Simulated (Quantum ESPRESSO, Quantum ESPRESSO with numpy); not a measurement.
# Carriers in SnCl2 (invented, CdI2 type), part 5 of 5

Wanted: the gap, valleys, effective masses and constant-relaxation-time transport of SnCl2 (invented, CdI2 type).

Quantum ESPRESSO 7.5; DFT PBEsol, scalar-relativistic, plane waves, PseudoDojo norm-conserving pseudopotentials.

So far, gap on the ground-state mesh (eV): step 2 (a first look on a coarse mesh) 2.25; step 3 (relaxation) 2.06. The relaxed cell has a = 4.172, c = 6.155 Å (conventional setting).

### Step 7. Curvature at the band edges

Central differences along 13 directions give the curvature at each extremum. Two step lengths are used, which the caption names.

bands.in reads:

```
&CONTROL
  verbosity = 'high'
  calculation = 'bands'
  prefix      = 'x'
  outdir      = './tmp'
  pseudo_dir  = './pseudo'
/
&SYSTEM
  nbnd = 23
  ibrav       = 0
  nat         = 3
  ntyp        = 2
  ecutwfc     = 72.0
  occupations = 'fixed'
/
&ELECTRONS
  diago_full_acc = .true.
  diago_thr_init = 1.0d-9
  conv_thr         = 1.0d-12
  mixing_beta      = 0.7
  electron_maxstep = 100
/
ATOMIC_SPECIES
 Sn    118.7100  Sn.upf
 Cl     35.4500  Cl.upf
CELL_PARAMETERS angstrom
     4.172219338    0.000000000    0.000000000
    -2.086109669    3.613247937    0.000000000
     0.000000000    0.000000000    6.154835671
ATOMIC_POSITIONS crystal
 Sn     0.000000000   0.000000000   0.000000000
 Cl     0.333333333   0.666666667   0.245256746
 Cl     0.666666667   0.333333333   0.754743254
K_POINTS crystal
 106
   0.000000000  0.000000000 -0.500000000 1
   0.026561173 -0.013280587 -0.500000000 1
   0.000000000  0.023002651 -0.500000000 1
   0.000000000  0.000000000 -0.460817099 1
   0.018781586  0.006874537 -0.500000000 1
   0.018781586 -0.025656123 -0.500000000 1
   0.018781586 -0.009390793 -0.472293505 1
   0.018781586 -0.009390793 -0.527706495 1
      [... 98 more points cut here ...]
```

The run is started by

```sh
> OMP_NUM_THREADS=1 mpirun -n 4 pw.x -nk 4 -in bands.in > bands.out
```

Output:

```text
[banner, memory and clock lines left out]
Program PWSCF v.7.5

     Atomic positions and unit cell read from directory:
     ./tmp/x.save/

     Message from routine setup:
     using ibrav=0 with symmetry is DISCOURAGED, use correct ibrav instead

     G-vector sticks info

     bravais-lattice index     =            0
     lattice parameter (alat)  =       7.8844  a.u.
     unit-cell volume          =     626.1494 (a.u.)^3
     number of atoms/cell      =            3
     number of atomic types    =            2
     number of electrons       =        28.00
     number of Kohn-Sham states=           23
     kinetic-energy cutoff     =      72.0000  Ry
     charge density cutoff     =     288.0000  Ry
     Exchange-correlation= PBESOL
                           (   1   4  10   8   0   0   0)

     celldm(1)=   7.884352  celldm(2)=   0.000000  celldm(3)=   0.000000
     celldm(4)=   0.000000  celldm(5)=   0.000000  celldm(6)=   0.000000

     crystal axes: (cart. coord. in units of alat)
               a(1) = (   1.000000   0.000000   0.000000 )
               a(2) = (  -0.500000   0.866025   0.000000 )
               a(3) = (   0.000000   0.000000   1.475195 )

     reciprocal axes: (cart. coord. in units 2 pi/alat)
               b(1) = (  1.000000  0.577350 -0.000000 )
               b(2) = (  0.000000  1.154701  0.000000 )
               b(3) = (  0.000000 -0.000000  0.677877 )

     PseudoPot. # 1 for Sn read from file:
     ./pseudo/Sn.upf
     Pseudo is Norm-conserving + core correction, Zval = 14.0
     Using radial grid of 1628 points,  6 beta functions with:
                l(1) =   0
                l(2) =   0
                l(3) =   1
                l(4) =   1
                l(5) =   2
                l(6) =   2

     PseudoPot. # 2 for Cl read from file:
     ./pseudo/Cl.upf
     Pseudo is Norm-conserving + core correction, Zval =  7.0
     Using radial grid of 1028 points,  6 beta functions with:
                l(1) =   0
                l(2) =   0
                l(3) =   1
                l(4) =   1
                l(5) =   2
                l(6) =   2

     atomic species   valence    mass     pseudopotential
     Sn               14.00   118.71000     Sn( 1.00)
     Cl                7.00    35.45000     Cl( 1.00)

     12 Sym. Ops., with inversion, found

   Cartesian axes

     site n.     atom                  positions (alat units)
         1        Sn     tau(   1) = (   0.0000000   0.0000000   0.0000000  )
         2        Cl     tau(   2) = (  -0.0000000   0.5773503   0.3618014  )
         3        Cl     tau(   3) = (   0.5000000   0.2886751   1.1133932  )

   Crystallographic axes

     site n.     atom                  positions (cryst. coord.)
         1        Sn     tau(   1) = (  0.0000000  0.0000000  0.0000000  )
         2        Cl     tau(   2) = (  0.3333333  0.6666667  0.2452567  )
         3        Cl     tau(   3) = (  0.6666667  0.3333333  0.7547433  )

     number of k points=   106
                       cart. coord. in units 2pi/alat
        k(    1) = (   0.0000000   0.0000000  -0.3389383), wk =   0.0188679
        k(    2) = (   0.0265612  -0.0000000  -0.3389383), wk =   0.0188679
        k(    3) = (   0.0000000   0.0265612  -0.3389383), wk =   0.0188679
        k(    4) = (   0.0000000   0.0000000  -0.3123771), wk =   0.0188679
        k(    5) = (   0.0187816   0.0187816  -0.3389383), wk =   0.0188679
        k(    6) = (   0.0187816  -0.0187816  -0.3389383), wk =   0.0188679
        [...]

                       cryst. coord.
        k(    1) = (   0.0000000   0.0000000  -0.5000000), wk =   0.0188679
        k(    2) = (   0.0265612  -0.0132806  -0.5000000), wk =   0.0188679
        k(    3) = (   0.0000000   0.0230027  -0.5000000), wk =   0.0188679
        k(    4) = (   0.0000000   0.0000000  -0.4608171), wk =   0.0188679
        k(    5) = (   0.0187816   0.0068745  -0.5000000), wk =   0.0188679
        k(    6) = (   0.0187816  -0.0256561  -0.5000000), wk =   0.0188679
        [...]

     Dense  grid:    51639 G-vectors     FFT dimensions: (  45,  45,  64)

     Dynamical RAM for                 wfc:       2.27 MB

     Dynamical RAM for     wfc (w. buffer):       2.27 MB

     Dynamical RAM for           str. fact:       1.58 MB

     Dynamical RAM for           local pot:       0.00 MB

     Dynamical RAM for          nlocal pot:       5.32 MB

     Dynamical RAM for                qrad:       2.73 MB

     Dynamical RAM for          rho,v,vnew:       5.33 MB

     Dynamical RAM for           G-vectors:       3.35 MB

     Dynamical RAM for          h,s,v(r/c):       0.10 MB

     Dynamical RAM for          <psi|beta>:       0.02 MB

     Dynamical RAM for                 psi:       4.53 MB

     Dynamical RAM for                hpsi:       4.53 MB

     Dynamical RAM for      wfcinit/wfcrot:       4.55 MB

     The potential is recalculated from file :
     ./tmp/x.save/charge-density

     Starting wfcs are   17 randomized atomic wfcs +    6 random wfcs

     Band Structure Calculation
     Davidson diagonalization with overlap

     Computing kpt #:     1  of    27 on this pool

     Computing kpt #:     2  of    27 on this pool

     Computing kpt #:     3  of    27 on this pool

     Computing kpt #:     4  of    27 on this pool

     Computing kpt #:     5  of    27 on this pool

     Computing kpt #:     6  of    27 on this pool

     Computing kpt #:     7  of    27 on this pool

     Computing kpt #:     8  of    27 on this pool

     Computing kpt #:     9  of    27 on this pool

     Computing kpt #:    10  of    27 on this pool

     Computing kpt #:    11  of    27 on this pool

     Computing kpt #:    12  of    27 on this pool

     Computing kpt #:    13  of    27 on this pool

     Computing kpt #:    14  of    27 on this pool

     Computing kpt #:    15  of    27 on this pool

     Computing kpt #:    16  of    27 on this pool

[...]
Computing kpt #:    20  of    27 on this pool

     Computing kpt #:    21  of    27 on this pool

     Computing kpt #:    22  of    27 on this pool

     Computing kpt #:    23  of    27 on this pool

     Computing kpt #:    24  of    27 on this pool

     Computing kpt #:    25  of    27 on this pool

     Computing kpt #:    26  of    27 on this pool

     Computing kpt #:    27  of    27 on this pool

     ethr =  1.00E-09,  avg # of iterations = 34.6

     End of band structure calculation

          k = 0.0000 0.0000-0.3389 (  6488 PWs)   bands (ev):

   -17.3883 -17.3749 -17.3749 -17.3674 -17.3674 -11.3963 -11.0396  -2.6112
     0.7786   0.8565   0.8565   1.0371   1.0371   2.7413   5.2852   7.1232
     7.1232  11.6346  11.6482  11.7357  11.7357  13.1735  13.9771

          k = 0.0266-0.0000-0.3389 (  6478 PWs)   bands (ev):

   -17.3883 -17.3750 -17.3749 -17.3674 -17.3673 -11.3947 -11.0386  -2.6145
     0.7751   0.8465   0.8499   1.0334   1.0396   2.7441   5.3008   7.1212
     7.1290  11.5609  11.6517  11.7441  11.7779  13.1887  13.9894

          k = 0.0000 0.0266-0.3389 (  6482 PWs)   bands (ev):

   -17.3883 -17.3750 -17.3749 -17.3674 -17.3673 -11.3947 -11.0386  -2.6145
     0.7751   0.8471   0.8494   1.0333   1.0396   2.7441   5.3008   7.1212
     7.1290  11.5609  11.6517  11.7441  11.7779  13.1887  13.9894

          k = 0.0000 0.0000-0.3124 (  6476 PWs)   bands (ev):

   -17.3883 -17.3749 -17.3749 -17.3674 -17.3674 -11.3981 -11.0375  -2.6135
     0.7859   0.8570   0.8570   1.0363   1.0363   2.7334   5.2885   7.1248
     7.1248  11.4966  11.7410  11.7410  11.7780  13.1933  13.9728

     [... levels at further points cut ...]
          k = 0.3640 0.5467-0.3696 (  6468 PWs)   bands (ev):

   -17.3925 -17.3877 -17.3764 -17.3620 -17.3584 -10.9304 -10.8979  -3.2616
    -0.6828  -0.6286  -0.1456   1.2646   1.2999   3.2067   7.1792   7.2944
     7.7852  11.3267  11.6800  11.7929  12.6316  13.4626  13.5560

     XML data file, pseudopotentials, collected wavefunctions
```

Wall time 48 s (4 MPI ranks of Arm Neoverse V1, shared host); peak memory 0.09 GiB; 3.2 min of CPU time.

Numbers from this step:

- gap: 2.057 eV
- least direct gap at the extrema: 2.544 eV

Principal masses from central differences at 0.008 and 0.03 1/Å; none where several bands meet, where no mass tensor could be fitted or where the gap at the point is too small for a parabola; 0.04 and 0.08 1/Å away from Γ, extrapolated to zero step, since the plane-wave count jumps with k. Band extrema:

| band | point | k1 | k2 | k3 | valleys in the zone | degeneracy | E - E_VBM (eV) | direct gap there (eV) | m1 (m_e) | m2 (m_e) | m3 (m_e) | DOS mass of one valley (m_e) | conductivity mass (m_e) | non-parabolicity (1/eV) |
| --- | --- | --- | --- | --- | --- | --- | --- | --- | --- | --- | --- | --- | --- | --- |
| conduction | A | 0 | 0 | -0.5 | 1 | 1 | 2.057 | 2.544 | 0.387 | 0.387 | 1.8 | 0.646 | 0.524 | - |
| valence | H | 0.3333 | 0.3333 | -0.5 | 2 | 1 | 0 | 4.009 | 1.01 | 1.01 | 1.69 | 1.2 | 1.17 | - |

Cartesian directions of the cell. Directional masses, by row:

| band | point | branch from the edge | offset from the edge (eV) | m along 100 (m_e) | m along 010 (m_e) | m along 001 (m_e) | m along 110 (m_e) | m along 101 (m_e) | m along 011 (m_e) | m along 111 (m_e) |
| --- | --- | --- | --- | --- | --- | --- | --- | --- | --- | --- |
| conduction | A | 1 | 0 | 0.387 | 0.387 | 1.8 | 0.387 | 0.637 | 0.637 | 0.524 |
| valence | H | 1 | 0 | 1.01 | 1.01 | 1.69 | 1.01 | 1.26 | 1.26 | 1.16 |

Band alignment, in eV, zero at the valence-band maximum:

|  | energy (eV) |
| --- | --- |
| conduction A | 2.06 |
| valence H | 0.00 |

The refined gap is 2.057 eV, within a few meV of the value on the ground-state mesh.

### Step 8. Boltzmann transport at constant relaxation time

Boltzmann transport with one relaxation time: doping only moves the chemical potential, and τ drops out of the Seebeck and Hall coefficients.

This step: DFT PBEsol, scalar-relativistic, plane waves, PseudoDojo norm-conserving pseudopotentials (Quantum ESPRESSO with numpy post-processing).

Numbers from this step:

```yaml
hole_density_of_states_mass_at_300_k: 2.11 m_e, all valleys
electron_density_of_states_mass_at_300_k: 0.676 m_e, all valleys; rough where light
gap_used: 2.057 eV
```

Rigid bands, constant relaxation time; rows that the mesh does not resolve are left out; y agrees with x. Transport, by row, the first 40 of 48 rows:

| T (K) | doping (cm^-3, + holes) | mu - E_VBM (eV) | S x (uV/K) | S z (uV/K) | sigma/tau x (1/(Ω m s)) | sigma/tau z (1/(Ω m s)) | kappa_e/tau x (W/(m K s)) | kappa_e/tau z (W/(m K s)) | S² sigma/tau x (W/(m K² s)) | S² sigma/tau z (W/(m K² s)) | R_H, B along z (cm³/C) | Lorenz number (1e-8 V²/K²) | conductivity mass (m_e) | minority/majority carriers | mean S with tau ~ 1/DOS (uV/K) |
| --- | --- | --- | --- | --- | --- | --- | --- | --- | --- | --- | --- | --- | --- | --- | --- |
| 300 | -1.00e21 | 2.474 | -19.5 | -6 | 5.20e19 | 2.08e18 | 3.70e14 | 1.56e13 | 1.98e10 | 75700000 | -0.00611 | 2.37 | 0.797 | 2.10e-43 | -11.7 |
| 300 | -3.00e20 | 2.259 | -59.1 | -17.6 | 1.84e19 | 1.80e18 | 1.27e14 | 1.13e13 | 6.45e10 | 5.58e8 | -0.0207 | 2.28 | 0.656 | 2.90e-39 | -30.6 |
| 300 | -1.00e20 | 2.16 | -100.3 | -74.3 | 6.52e18 | 9.92e17 | 4.42e13 | 5.56e12 | 6.56e10 | 5.47e9 | -0.0623 | 2.23 | 0.602 | 3.90e-37 | -55.3 |
| 300 | -3.00e19 | 2.095 | -171.2 | -153.2 | 2.03e18 | 3.55e17 | 1.27e13 | 1.84e12 | 5.94e10 | 8.32e9 | -0.208 | 2.06 | 0.575 | 1.70e-35 | -120.4 |
| 300 | -1.00e19 | 2.055 | -253.9 | -238.1 | 6.85e17 | 1.24e17 | 4.10e12 | 6.18e11 | 4.42e10 | 7.06e9 | -0.624 | 1.97 | 0.565 | 2.30e-34 | -199.7 |
| 300 | -3.00e18 | 2.019 | -353.1 | -338 | 2.07e17 | 3.81e16 | 1.21e12 | 1.86e11 | 2.58e10 | 4.35e9 | -2.08 | 1.93 | 0.561 | 3.10e-33 | -297.4 |
| 300 | -1.00e18 | 1.99 | -446.4 | -431.5 | 6.91e16 | 1.28e16 | 4.03e11 | 6.18e10 | 1.38e10 | 2.38e9 | -6.24 | 1.92 | 0.56 | 2.90e-32 | -390.2 |
| 300 | -1.00e17 | 1.929 | -644.2 | -629.4 | 6.91e15 | 1.28e15 | 4.02e10 | 6.18e9 | 2.87e9 | 5.07e8 | -62.4 | 1.91 | 0.56 | 3.00e-30 | -587.8 |
| 300 | 1.00e17 | 0.1717 | 790.3 | 778.2 | 2.42e15 | 1.30e15 | 1.42e10 | 6.47e9 | 1.51e9 | 7.90e8 | 56.7 | 1.89 | 1.38 | 3.00e-30 | 725.8 |
| 300 | 1.00e18 | 0.1121 | 592 | 579.9 | 2.42e16 | 1.30e16 | 1.42e11 | 6.47e10 | 8.48e9 | 4.38e9 | 5.67 | 1.89 | 1.38 | 3.00e-32 | 527.5 |
| 300 | 3.00e18 | 0.0835 | 497.6 | 485.5 | 7.25e16 | 3.90e16 | 4.26e11 | 1.94e11 | 1.80e10 | 9.20e9 | 1.89 | 1.9 | 1.38 | 3.30e-33 | 433.1 |
| 300 | 1.00e19 | 0.0516 | 394.8 | 382.5 | 2.41e17 | 1.30e17 | 1.42e12 | 6.47e11 | 3.76e10 | 1.90e10 | 0.565 | 1.9 | 1.38 | 2.80e-34 | 330.5 |
| 300 | 3.00e19 | 0.0211 | 302.9 | 290.2 | 7.18e17 | 3.84e17 | 4.29e12 | 1.94e12 | 6.59e10 | 3.23e10 | 0.187 | 1.93 | 1.39 | 2.90e-35 | 239 |
| 300 | 1.00e20 | -0.0172 | 208.1 | 194 | 2.34e18 | 1.23e18 | 1.45e13 | 6.43e12 | 1.01e11 | 4.62e10 | 0.055 | 2 | 1.43 | 2.00e-36 | 145 |
| 300 | 3.00e20 | -0.0632 | 135.6 | 117.7 | 6.62e18 | 3.29e18 | 4.43e13 | 1.85e13 | 1.22e11 | 4.56e10 | 0.0172 | 2.16 | 1.53 | 1.10e-37 | 71.8 |
| 300 | 1.00e21 | -0.1362 | 87.1 | 57.6 | 1.88e19 | 7.80e18 | 1.41e14 | 4.98e13 | 1.42e11 | 2.59e10 | 0.00411 | 2.44 | 1.86 | 2.00e-39 | 10.2 |
| 600 | -1.00e21 | 2.47 | -39.6 | -18 | 5.08e19 | 2.12e18 | 6.69e14 | 3.47e13 | 7.98e10 | 6.91e8 | -0.00611 | 2.2 | 0.814 | 5.30e-22 | -23.3 |
| 600 | -3.00e20 | 2.246 | -103.9 | -47.8 | 1.80e19 | 1.57e18 | 2.17e14 | 1.60e13 | 1.94e11 | 3.58e9 | -0.0207 | 2 | 0.677 | 1.30e-19 | -66 |
| 600 | -1.00e20 | 2.134 | -172.9 | -124.1 | 6.30e18 | 7.88e17 | 7.55e13 | 6.47e12 | 1.88e11 | 1.21e10 | -0.0623 | 1.96 | 0.631 | 3.50e-18 | -115.5 |
| 600 | -3.00e19 | 2.049 | -262.7 | -219.8 | 1.94e18 | 2.75e17 | 2.28e13 | 2.09e12 | 1.34e11 | 1.33e10 | -0.208 | 1.92 | 0.612 | 6.10e-17 | -199.5 |
| 600 | -1.00e19 | 1.984 | -352.7 | -311.8 | 6.50e17 | 9.58e16 | 7.58e12 | 7.13e11 | 8.09e10 | 9.32e9 | -0.625 | 1.89 | 0.605 | 6.30e-16 | -287.8 |
| 600 | -3.00e18 | 1.92 | -454.7 | -414.6 | 1.96e17 | 2.92e16 | 2.27e12 | 2.15e11 | 4.05e10 | 5.02e9 | -2.08 | 1.89 | 0.603 | 7.30e-15 | -389.3 |
| 600 | -1.00e18 | 1.862 | -548.9 | -508.9 | 6.53e16 | 9.78e15 | 7.57e11 | 7.19e10 | 1.97e10 | 2.53e9 | -6.25 | 1.88 | 0.602 | 6.70e-14 | -483.3 |
| 600 | -1.00e17 | 1.743 | -747.1 | -707.2 | 6.53e15 | 9.80e14 | 7.57e10 | 7.20e9 | 3.64e9 | 4.90e8 | -62.5 | 1.88 | 0.602 | 6.70e-12 | -681.4 |
| 600 | 1.00e17 | 0.4128 | 916.7 | 884.4 | 1.91e15 | 8.58e14 | 2.31e10 | 8.33e9 | 1.60e9 | 6.71e8 | 49 | 1.94 | 1.81 | 6.80e-12 | 822.1 |
| 600 | 1.00e18 | 0.2937 | 718.3 | 686 | 1.91e16 | 8.57e15 | 2.31e11 | 8.32e10 | 9.83e9 | 4.03e9 | 4.9 | 1.94 | 1.81 | 6.70e-14 | 623.7 |
| 600 | 3.00e18 | 0.2368 | 623.7 | 591.4 | 5.72e16 | 2.57e16 | 6.92e11 | 2.50e11 | 2.22e10 | 8.99e9 | 1.63 | 1.94 | 1.81 | 7.50e-15 | 529.1 |
| 600 | 1.00e19 | 0.1742 | 520.4 | 488 | 1.90e17 | 8.54e16 | 2.30e12 | 8.31e11 | 5.15e10 | 2.03e10 | 0.488 | 1.95 | 1.82 | 6.70e-16 | 425.7 |
| 600 | 3.00e19 | 0.1165 | 426.9 | 394.4 | 5.68e17 | 2.54e17 | 6.88e12 | 2.48e12 | 1.03e11 | 3.95e10 | 0.162 | 1.95 | 1.83 | 7.30e-17 | 331.9 |
| 600 | 1.00e20 | 0.0512 | 327.1 | 294 | 1.86e18 | 8.20e17 | 2.26e13 | 8.17e12 | 1.99e11 | 7.08e10 | 0.0476 | 1.96 | 1.86 | 6.20e-18 | 231.2 |
| 600 | 3.00e20 | -0.0135 | 242.6 | 208.5 | 5.35e18 | 2.26e18 | 6.52e13 | 2.36e13 | 3.15e11 | 9.82e10 | 0.0149 | 1.98 | 1.96 | 5.90e-19 | 144.3 |
| 600 | 1.00e21 | -0.0967 | 165.8 | 131.7 | 1.58e19 | 5.91e18 | 1.87e14 | 6.90e13 | 4.35e11 | 1.02e11 | 0.00361 | 1.96 | 2.25 | 3.50e-20 | 62.6 |
| 900 | -1.00e21 | 2.461 | -59.8 | -50.5 | 4.90e19 | 2.22e18 | 9.06e14 | 6.78e13 | 1.75e11 | 5.66e9 | -0.00609 | 2.08 | 0.843 | 1.20e-14 | -33 |
| 900 | -3.00e20 | 2.225 | -137.2 | -79.8 | 1.73e19 | 1.35e18 | 2.81e14 | 2.04e13 | 3.25e11 | 8.62e9 | -0.0208 | 1.8 | 0.707 | 8.60e-13 | -96 |
| 900 | -1.00e20 | 2.093 | -218.4 | -161.2 | 6.03e18 | 6.22e17 | 9.62e13 | 7.16e12 | 2.88e11 | 1.62e10 | -0.0625 | 1.75 | 0.667 | 1.40e-11 | -162.8 |
| 900 | -3.00e19 | 1.982 | -315.5 | -260.5 | 1.84e18 | 2.11e17 | 2.92e13 | 2.21e12 | 1.83e11 | 1.43e10 | -0.208 | 1.73 | 0.651 | 2.00e-10 | -254.4 |
| 900 | -1.00e19 | 1.892 | -408.1 | -353.9 | 6.18e17 | 7.30e16 | 9.77e12 | 7.43e11 | 1.03e11 | 9.14e9 | -0.626 | 1.72 | 0.646 | 1.90e-9 | -345.4 |
| 900 | -3.00e18 | 1.796 | -511 | -457.2 | 1.86e17 | 2.22e16 | 2.93e12 | 2.23e11 | 4.85e10 | 4.63e9 | -2.09 | 1.72 | 0.645 | 2.10e-8 | -447.8 |
| 900 | -1.00e18 | 1.711 | -605.5 | -551.7 | 6.19e16 | 7.42e15 | 9.78e11 | 7.46e10 | 2.27e10 | 2.26e9 | -6.26 | 1.72 | 0.644 | 1.90e-7 | -542.1 |
| 900 | -1.00e17 | 1.532 | -803.8 | -750 | 6.19e15 | 7.43e14 | 9.80e10 | 7.53e9 | 4.00e9 | 4.18e8 | -62.6 | 1.72 | 0.644 | 1.90e-5 | -740.3 |

Mean of the diagonal. Seebeck coefficient against p-type doping:

| p-type doping (cm^-3) | 300 K (μV/K) | 600 K (μV/K) | 900 K (μV/K) |
| --- | --- | --- | --- |
| 1.0e17 | 786 | 906 | 977 |
| 1.0e18 | 588 | 708 | 779 |
| 3.0e18 | 494 | 613 | 684 |
| 1.0e19 | 391 | 510 | 581 |
| 3.0e19 | 299 | 416 | 487 |
| 1.0e20 | 203 | 316 | 384 |
| 3.0e20 | 130 | 231 | 294 |
| 1.0e21 | 77.2 | 154 | 202 |

The density of states has structure finer than the step of the table below, so its rows give means over 0.2 eV, whole bins alone (the curve runs from -1.5 to 3.54 eV). Peaks (eV: height): -0.26: 7.53, 3.20: 2.76.

Table of density of states by energy, zero at the valence-band maximum; means over each step:

| energy (eV) | density of states (states/eV/cell) |
| --- | --- |
| -1.4 | 0 |
| -1.2 | 0.0164 |
| -1.0 | 0.0754 |
| -0.8 | 0.185 |
| -0.6 | 1.17 |
| -0.4 | 4.93 |
| -0.2 | 3.40 |
| 0.0 | 0.221 |
| 0.2 | 0 |
| 0.4 | 0 |
| 0.6 | 0 |
| 0.8 | 0 |
| 1.0 | 0 |
| 1.2 | 0 |
| 1.4 | 0 |
| 1.6 | 0 |
| 1.8 | 0 |
| 2.0 | 0.0108 |
| 2.2 | 0.180 |
| 2.4 | 0.317 |
| 2.6 | 0.395 |
| 2.8 | 0.715 |
| 3.0 | 1.68 |
| 3.2 | 2.44 |
| 3.4 | 1.58 |

Settings: bands on 18×18×10 points, 1868 star functions (5 a point), sums on 96×96×55; no shift of the gap.

The thermal density-of-states mass of electrons, 0.68 mₑ, agrees with 0.65 mₑ from the curvature and the valley count.

### Step 9. Summary of results

* gap: 2.057 eV, indirect
* valence-band maximum: H
* conduction-band minimum: A
* electron masses (mₑ): 0.387, 0.387, 1.8
* hole masses (mₑ): 1.01, 1.01, 1.69
* hole valleys: 2
* Seebeck coefficient at 300 K, n-type 1e19 cm⁻³ (x, y, z): -254, -254, -238 µV/K
* Seebeck coefficient at 300 K, p-type 1e19 cm⁻³ (x, y, z): 395, 395, 382 µV/K

**Reading.** SnCl2 (invented, CdI2 type) has an indirect gap of 2.06 eV at this level, from H to A, with conductivity masses of 0.52 mₑ (from the curvature) for electrons and 1.2 mₑ for holes. The conduction valley is strongly anisotropic: its heaviest mass is 4.7 times its lightest. At 1e20 cm⁻³ and 300 K the power factor over τ is larger for holes, by a factor of 1.8; equal relaxation times are assumed, which favours heavy bands. Between 1e17 and 1e18 cm⁻³ the Seebeck coefficient of holes falls by 198 µV/K, the (k/e) ln 10 = 198 µV/K a decade of a non-degenerate gas. The Lorenz number goes from 1.89 there (1.86 for one parabolic band at constant τ) to 2.44 at 1e21 cm⁻³, near the degenerate limit of 2.44, in 1e-8 V²/K². Semilocal functionals usually give gaps that are too small, and light masses that are too light along with them. Spin–orbit coupling is left out, which can shift and split bands of the heavier elements. The structure was built on a prototype and is not known to exist; its stability against other structures was not tested. If the crystal is layered, the relaxed spacing and all that follows from it lack the dispersion forces that bind the layers.

[Launcher and loader lines and one remark on files are left out of these logs.]

[Logs are printed without paths, hosts, clocks, repeated set-up lines and the standing remarks that a program may print on its own settings, such as how far it seeks lower states.]

[Hosts, paths, dates, database ids (printed as entryN), source tags and the programs' standing remarks are cut or masked in the printed files.]
